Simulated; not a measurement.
**Quasiparticle gap of SnC (honeycomb multilayer)**

Aim: the quasiparticle gap of SnC (honeycomb multilayer), starting from PBEsol.

Method: PBEsol, then G0W0 on it, plane waves, PAW.

Most raw output is cut from this account.

**1. Set-up**

The cell holds 4 atoms: 2 Sn and 2 C. Cell: a = 3.686 Å, b = 3.686 Å, c = 28.100 Å, α = 90.0°, β = 90.0°, γ = 120.0°. Regions: layer 1 (SnC-hc), 2 atoms (1 Sn and 1 C); layer 2 (SnC-hc), 2 atoms (1 Sn and 1 C). Vacuum lies along c.

The structure was relaxed with PBEsol-D3(BJ). The runs that relaxed it are not among those shown. The Coulomb interaction is cut off across the vacuum.

The logs state that the PAW files were generated under PBE.

**2. Bands along the symmetry lines**

Levels along a band path and on the mesh show where this functional puts the band edges.

This step: DFT, PBEsol, plane waves, PAW; PAW set soft_1.

File input.yaml:

```yaml
crystal:
  lattice:
    - [3.6860848955, 0.0, 0.0]
    - [-1.8430424477, 3.19224316, 0.0]
    - [0.0, 0.0, 28.1]
  atoms:
    - { symbol: Sn, position: [0.3333333333, 0.6666666667, 0.4568377378] }
    - { symbol: C, position: [0.6666666667, 0.3333333333, 0.4578987507] }
    - { symbol: Sn, position: [0.6666666667, 0.3333333333, 0.5431622622] }
    - { symbol: C, position: [0.3333333333, 0.6666666667, 0.5421012493] }
  periodic: [true, true, false]
kpoints:
  mp_grid: { grid: [6, 6, 1] }
  band_path:
    path:
      - [0, 0, 0]
      - [0.5, 0, 0]
      - [0.3333333333333, 0.3333333333333, 0]
      - [0, 0, 0]
    npoints: 10
hamiltonian:
  xc: pbesol
  pseudopotentials: { kind: paw, paw: { folder: soft_1 }, xc_functional: pbe }
scf:
  occupations: { method: fermi_dirac, width: 0.02 }
  n_extra_bands: 5
output:
  eigenvalues: true
  write_density: true
  write_potential: true
  elf: true
  volumetric_format: npy
```

The run is started by

```sh
$ dft run input.yaml --threads 4 --pin off --max-ram 17510MiB --backend cpu --events-out ev --progress --plain --runs-dir out
```

Wall time 3 s (4 threads of Arm Neoverse V1, shared host); peak memory 0.58 GiB; 11 s of CPU time.

This step gave:

| Property | Result |
| --- | --- |
| filled bands | 18 |
| gap | 0.8428 eV |
| valence top at | k = (0.200, 0.200, 0.000) |
| conduction bottom at | Γ |
| least direct gap | 1.304 eV |
| cell height | 28.1 Å |
| thickness between outer atoms | 2.426 Å |
| ionisation potential (top face) | 4.215 eV |
| electron affinity (top face) | 3.372 eV |

Over mesh and path the gap is 0.843 eV, from k = (0.200, 0.200, 0.000) to k = Γ. The least direct gap found is 1.304 eV, at k = Γ. On the 6×6×1 mesh alone the same run gives 0.885 eV, so that mesh misses an edge of PBEsol: 0.885 − 0.843 = +0.042 eV. The program's warnings for this run: xc potential rough in thin density.

The electronic bands at the labelled points (eV, zero at the top of the highest nominally filled band):

```tsv
point	band 15	band 16	band 17	band 18	band 19	band 20	band 21	band 22
Γ	-1.66	-1.66	-0.46	-0.46	0.84	2.01	3.05	3.86
halfway	-3.48	-2.76	-1.32	-0.34	2.29	2.70	2.79	4.71
M	-3.55	-2.17	-2.02	-0.78	1.14	2.83	3.75	4.36
halfway	-4.75	-3.01	-1.90	-0.64	2.18	3.53	4.48	4.89
K	-5.64	-3.79	-1.18	-1.18	3.30	3.30	5.59	6.24
halfway	-3.61	-3.23	-1.97	-0.04	2.43	3.13	3.85	4.12
Γ	-1.66	-1.66	-0.46	-0.46	0.84	2.01	3.05	3.86
```

Electrostatic potential energy in the ca plane at fractional y = 0.333, with atoms of C and Sn within 0.2 Å of it. With pseudopotentials it is smooth inside the atoms' cores, unlike the true potential.

Values in eV, 6 rows by 16 columns, each cell a mean:
```
  0   0   0   0   0   0   0  -4 -10  -7 -25 -12  -1   0   0   0
  0   0   0   0   0   0   0 -15 -28 -16 -10 -21  -2   0   0   0
  0   0   0   0   0   0   0 -12 -24 -14 -18 -20  -2   0   0   0
  0   0   0   0   0   0   0  -4  -7  -5 -17  -7  -1   0   0   0
  0   0   0   0   0   0  -1  -7 -11  -3  -4  -1   0   0   0   0
  0   0   0   0   0   0  -1  -6  -9  -3  -5  -2   0   0   0   0
```
Columns run along c (16.0 Å, from fractional 0.17 to 0.74 of the cell; values clipped at the 3rd and 97th percentile), rows up along a (3.7 Å). Atoms in or near the plane, at fractional coordinates: C at (0.46, 0.67), Sn at (0.54, 0.67).

Valence density in the ca plane at fractional y = 0.333, with atoms of C and Sn within 0.2 Å of it. It is the smooth field of the valence electrons, not physical close to the nuclei.

Ten steps, logarithmic in the rise over the least value, from '0' (0 e/Å³) to '9' (10 e/Å³), each cell a mean:
```
00000000000000000001234322234432100000000000
00000000000000000002345543357763100000000000
00000000000000000012456643479985200000000000
00000000000000000012456653479985210000000000
00000000000000000002355543358864200000000000
00000000000000000001234332234542100000000000
00000000000000000001233321123322100000000000
00000000000000000001223221122221100000000000
00000000000000000001223221122221000000000000
00000000000000000001223221123321100000000000
```
Columns run along c (16.0 Å, from fractional 0.17 to 0.74 of the cell), rows up along a (3.7 Å). Atoms in or near the plane, at fractional coordinates: C at (0.46, 0.67), Sn at (0.54, 0.67).

**3. G0W0 on the 6×6×1 mesh**

G0W0 replaces the xc potential by a self-energy built once from the orbitals of the start. Levels are corrected in the window of bands that the input names, at points of the mesh.

This step: G0W0 on PBEsol, plane waves, PAW; PAW set soft_1.

input.yaml, the sections that differ from step 2:

```yaml
kpoints:
  mp_grid: { grid: [6, 6, 1] }
scf:
  occupations: { method: fixed }
  convergence: { dr2_threshold: 1.0e-10 }
gw:
  n_empty_bands: 393
  ecut_chi: 65.0
  qp_bands: [v2, c2]
  qp_kpoints: band_edges
  screening: { model: contour_deformation }
# crystal, hamiltonian: as in step 2
# output: removed
```

Elapsed: 2 min, on 4 threads; peak memory 2.3 GiB.

Numbers from this step:

- bands summed: 411
- plane waves in the screening matrix: 427
- q-points in the mesh: 36
- G0W0 gap over the corrected points: 1.708 eV
- k of the valence top: 0.1667, 0.1667, 0
- k of the conduction bottom: 0, 0, 0
- starting gap on the mesh: 0.8847 eV
- Z at the valence top: 0.7002
- Z at the conduction bottom: 0.7250
- least direct G0W0 gap over the corrected points: 2.074 eV

Over all 7 irreducible mesh points the G0W0 gap is 1.708 eV, from k = (0.167, 0.167, 0.000) to k = Γ. The PBEsol gap of this run on the mesh is 0.885 eV. The two states that bound the G0W0 gap lie that far apart at the start, so the correction of the gap is 1.708 − 0.885 = +0.823 eV.

Labels follow the order of the start: v1 is the top filled band, c1 the lowest empty one; levels that stay degenerate share a row, the window can cut a multiplet, doubted levels are not marked in this list, bands outside the window were not corrected, and the list may be a part of the corrected levels. The levels before and after the correction (eV, zero at the valence-band top of each column):

```tsv
	conduction bottom	valence top
Kohn-Sham	0.88	0.00
G0W0	1.71	0.00
```

```tsv
	level	occupation	energy (eV)
Kohn-Sham	Γ v2-v1	2	-0.420
Kohn-Sham	Γ c1	0	0.885
Kohn-Sham	Γ c2	0	2.049
Kohn-Sham	(0.167 0.167 0) v2	2	-1.929
Kohn-Sham	(0.167 0.167 0) v1	2	0.000
Kohn-Sham	(0.167 0.167 0) c1	0	2.469
Kohn-Sham	(0.167 0.167 0) c2	0	3.170
G0W0	Γ v2-v1	2	-0.366
G0W0	Γ c1	0	1.708
G0W0	Γ c2	0	2.883
G0W0	(0.167 0.167 0) v2	2	-1.983
G0W0	(0.167 0.167 0) v1	2	0.000
G0W0	(0.167 0.167 0) c1	0	3.135
G0W0	(0.167 0.167 0) c2	0	4.004
```

The parts of the quasiparticle energy for the two states that bound the G0W0 gap, in eV on the run's own scale (QP = start + Σx + Σc − Vxc, with Σc at the quasiparticle energy):

```tsv
edge	k	band	start	Σx	Σc	Vxc	Z	QP
valence top	(0.167, 0.167, 0.000)	18	−4.257	−16.245	1.691	−14.369	0.700	−4.441
conduction bottom	Γ	19	−3.372	−10.603	−3.207	−14.449	0.725	−2.733
```

**4. Spin-orbit coupling in PBEsol**

This run has two-component orbitals with spin-orbit coupling.

This step: DFT, PBEsol with spin-orbit coupling, plane waves, PAW; PAW set soft_1.

File input.yaml:

```yaml
crystal:
  lattice:
    - [3.6860848955, 0.0, 0.0]
    - [-1.8430424477, 3.19224316, 0.0]
    - [0.0, 0.0, 28.1]
  atoms:
    - { symbol: Sn, position: [0.3333333333, 0.6666666667, 0.4568377378] }
    - { symbol: C, position: [0.6666666667, 0.3333333333, 0.4578987507] }
    - { symbol: Sn, position: [0.6666666667, 0.3333333333, 0.5431622622] }
    - { symbol: C, position: [0.3333333333, 0.6666666667, 0.5421012493] }
  periodic: [true, true, false]
kpoints:
  mp_grid: { grid: [6, 6, 1] }
  band_path:
    path:
      - [0.0, 0.0, 0.0]
      - [0.5, 0.0, 0.0]
      - [0.3333333333, 0.3333333333, 0.0]
      - [0.2, 0.2, 0.0]
    npoints: 1
hamiltonian:
  xc: pbesol
  pseudopotentials: { kind: paw_fr, paw: { folder: soft_1 }, xc_functional: pbe }
scf:
  occupations: { method: fermi_dirac, width: 0.02 }
  n_extra_bands: 10
magnetization:
  noncollinear: true
  spin_orbit: true
output:
  eigenvalues: true
```

Wall time 12 s (4 threads); peak memory 1.2 GiB; 47 s of CPU time.

This step gave:

| Property | Result |
| --- | --- |
| gap | 0.8473 eV |
| valence top at | k = (0.200, 0.200, 0.000) |
| conduction bottom at | Γ |
| least direct gap | 1.274 eV |
| cell height | 28.1 Å |
| thickness between outer atoms | 2.426 Å |
| ionisation potential (top face) | 4.218 eV |
| electron affinity (top face) | 3.371 eV |

Over mesh and listed points the gap is 0.847 eV, from k = (0.200, 0.200, 0.000) to k = Γ. The least direct gap found is 1.274 eV, at k = Γ. On the 6×6×1 mesh alone the same run gives 0.889 eV, so that mesh misses an edge of PBEsol+SOC: 0.889 − 0.847 = +0.042 eV. PBEsol+SOC against PBEsol: 0.847 − 0.843 = +0.004 eV, with the same mesh, set of files (read in its fully relativistic form for the spin-orbit run) and cutoff, and both edges at the same k points. The spin-orbit run sees mesh and listed points alone, so its gap is an upper bound: the coupling can move an edge off these points, and the change over the zone, its sign included where it is small, is not known.

**5. Side by side**

Each gap is the least one over the points named; times are wall times on shared hosts, not benchmarks. A G0W0 time includes the run's own self-consistent start. Runs with listed points see these and the mesh alone, so an edge that moves elsewhere is missed. Rows marked * are further runs, not shown as steps, whose inputs differ from the G0W0 step on the same start in the columns given; solver thresholds can differ too.

```tsv
level	mesh	files, cutoff	bands summed, screening	points	gap (eV)	valence top	conduction bottom	least direct gap (eV)	time
PBEsol	6×6×1	soft_1 PAW, 420 eV	-	mesh and path	0.843	(0.200, 0.200, 0.000)	Γ	1.304	3 s
PBEsol+SOC	6×6×1	soft_1 PAW, 420 eV	-	mesh and listed points	0.847	(0.200, 0.200, 0.000)	Γ	1.274	12 s
G0W0@PBEsol*	6×6×1	soft_1 PAW, 420 eV	180, 36 eV	all 7 irreducible mesh points	1.549	(0.167, 0.167, 0.000)	Γ	1.836	29 s
G0W0@PBEsol	6×6×1	soft_1 PAW, 420 eV	411, 65 eV	all 7 irreducible mesh points	1.708	(0.167, 0.167, 0.000)	Γ	2.074	2 min
```

**6. Outcome**

```json
{
 "PBEsol gap over mesh and path": "0.843 eV, from k = (0.200, 0.200, 0.000) to k = Γ",
 "G0W0@PBEsol gap over all 7 irreducible mesh points": "1.708 eV, from k = (0.167, 0.167, 0.000) to k = Γ",
 "PBEsol+SOC gap over mesh and listed points": "0.847 eV",
 "GW settings": "6×6×1 mesh, 393 empty bands, screening to 65 eV, PAW set soft_1 files",
 "known limits": "finite bands, screening cutoff and k mesh; no spin-orbit coupling in G0W0; screening cutoff under 40 eV in some runs"
}
```

What this shows: Over all 7 irreducible mesh points the G0W0 gap is 1.708 eV, from k = (0.167, 0.167, 0.000) to k = Γ. The PBEsol gap of this run on the mesh is 0.885 eV. The two states that bound the G0W0 gap lie that far apart at the start, so the correction of the gap is 1.708 − 0.885 = +0.823 eV. The valence state moves by −4.441 − (−4.257) = −0.184 eV and the conduction state by −2.733 − (−3.372) = +0.639 eV, on the run's own scale; with 180 bands the edge states move by +0.116 and +0.781 eV, so the split between the edges depends on the bands and cutoff. Over mesh and path, PBEsol puts the valence top at k = (0.200, 0.200, 0.000), where no G0W0 correction was computed. The G0W0 gap over the whole zone is therefore not known from this run; at its settings it can only be equal to or under the 1.708 eV found, and no correction is carried over from another point. For the start itself the gap is 0.843 eV over mesh and path and 0.885 eV on the mesh of the G0W0 run. From 180 bands and 36 eV to 411 bands and 65 eV the gap moves by 1.708 − 1.549 = +0.159 eV; bands and screening cutoff rise together, so their parts are not told apart. Two runs can't test a law of convergence, so the limit is not known. PBEsol+SOC against PBEsol: 0.847 − 0.843 = +0.004 eV, with the same mesh, set of files (read in its fully relativistic form for the spin-orbit run) and cutoff, and both edges at the same k points. The spin-orbit run sees mesh and listed points alone, so its gap is an upper bound: the coupling can move an edge off these points, and the change over the zone, its sign included where it is small, is not known. What spin-orbit coupling does to the G0W0 levels was not computed, so no sum with the G0W0 gap is formed. The G0W0 runs are scalar-relativistic. No pair of G0W0 runs that differ in the mesh alone is shown (6×6×1 is a supercell whose nearest images lie 22 Å apart), so the error from the mesh is not known here. G0W0 is shown with one set of atomic data (soft_1 PAW), so the error from the files is not known here. A screening cutoff under 40 eV is crude: G0W0@PBEsol with 180 bands at 36 eV. Here neighbouring layers have come within bonding distance, so this is no stack of separate sheets.

[Paths, hosts, dates, memory and timing lines, banners, echoed tables and standing remarks are left out of the program output.]

[Logs are printed without paths, hosts, clocks, repeated set-up lines and the standing remarks that a program may print on its own settings, such as how far it seeks lower states.]

[Runs of the session that timed out or met a known fault of the program may be left out.]

[Cells called generated may have been cut or substituted from an entry of the Crystallography Open Database or the Materials Project.]

[Hosts, paths, dates, database ids (printed as entryN), source tags and the programs' standing remarks are cut or masked in the printed files.]
